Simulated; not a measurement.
```xyz
17
Lattice="5.784 0.000 0.000 0.000 5.009 0.000 0.000 0.000 26.038" Properties=species:S:1:pos:R:3 subject="Simulated STM of Ag(111)-c(4x2)-P, fcc site" method="plane-wave DFT, PBEsol, built-in PAW; Tersoff-Hamann images (and 1 further level or step)" program="unnamed code" settings_of_one_run="cutoff 420 eV, 10×12×1 k-mesh, Fermi-Dirac occupations, smearing width 0.05 eV, surface Ag(111)-c(4x2)-P, fcc site, biases (-0.05, -0.4, -1.2, 0.05, 0.4, 1.2) V, heights (3, 4.5) Å, PAW set soft 2" cost="4 runs, 9.6 min in all on 4 threads of Intel Xeon Platinum 8488C (Sapphire Rapids), shared host (the runs of this entry)" notes="The program’s warnings: xc potential rough in thin density. Windows of 0.1 eV or less hold few states of the mesh, so their images are sensitive to sampling. The in-plane cell was held at the value typed in, not relaxed. Spin-orbit coupling is left out, which matters for the bands of elements this heavy." work_function="5.37 eV" filled_states_sample_bias_minus_0p05_v_setpoint_the_mean_density_at_3_a="corrugation 1.8 Å, highest over P" filled_states_sample_bias_minus_0p05_v_setpoint_the_mean_density_at_4p5_a="corrugation 1.00 Å, highest over P" filled_states_sample_bias_minus_0p4_v_setpoint_the_mean_density_at_3_a="corrugation 1.8 Å, highest over P" filled_states_sample_bias_minus_0p4_v_setpoint_the_mean_density_at_4p5_a="corrugation 1.2 Å, highest over P" filled_states_sample_bias_minus_1p2_v_setpoint_the_mean_density_at_3_a="corrugation 1.6 Å, highest over P" filled_states_sample_bias_minus_1p2_v_setpoint_the_mean_density_at_4p5_a="corrugation 1.0 Å, highest over P" empty_states_sample_bias_plus_0p05_v_setpoint_the_mean_density_at_3_a="corrugation 1.3 Å, highest over P" empty_states_sample_bias_plus_0p05_v_setpoint_the_mean_density_at_4p5_a="corrugation 0.66 Å, highest over P" empty_states_sample_bias_plus_0p4_v_setpoint_the_mean_density_at_3_a="corrugation 1.5 Å, highest over P" empty_states_sample_bias_plus_0p4_v_setpoint_the_mean_density_at_4p5_a="corrugation 0.89 Å, highest over P" empty_states_sample_bias_plus_1p2_v_setpoint_the_mean_density_at_3_a="corrugation 1.4 Å, highest over P" empty_states_sample_bias_plus_1p2_v_setpoint_the_mean_density_at_4p5_a="corrugation 0.99 Å, highest over P"
Ag    0.000    0.000    8.500
Ag    1.446    2.505    8.500
Ag    2.892    0.000    8.500
Ag    4.338    2.505    8.500
Ag    0.000    3.339   10.861
Ag    1.446    0.835   10.861
Ag    2.892    3.339   10.861
Ag    4.338    0.835   10.861
Ag    0.009    1.684   13.178
Ag    1.446    4.184   13.158
Ag    2.883    1.684   13.178
Ag    4.338    4.163   13.157
Ag   -0.070   -0.030   15.461
Ag    1.446    2.627   15.570
Ag    2.962   -0.030   15.461
Ag    4.338    2.463   15.507
P     1.446    0.777   17.087
```

[Logs are printed without paths, hosts, clocks, repeated set-up lines and the standing remarks that a program may print on its own settings, such as how far it seeks lower states.]

[Hosts, paths, dates, database ids (printed as entryN), source tags and the programs' standing remarks are cut or masked in the printed files.]
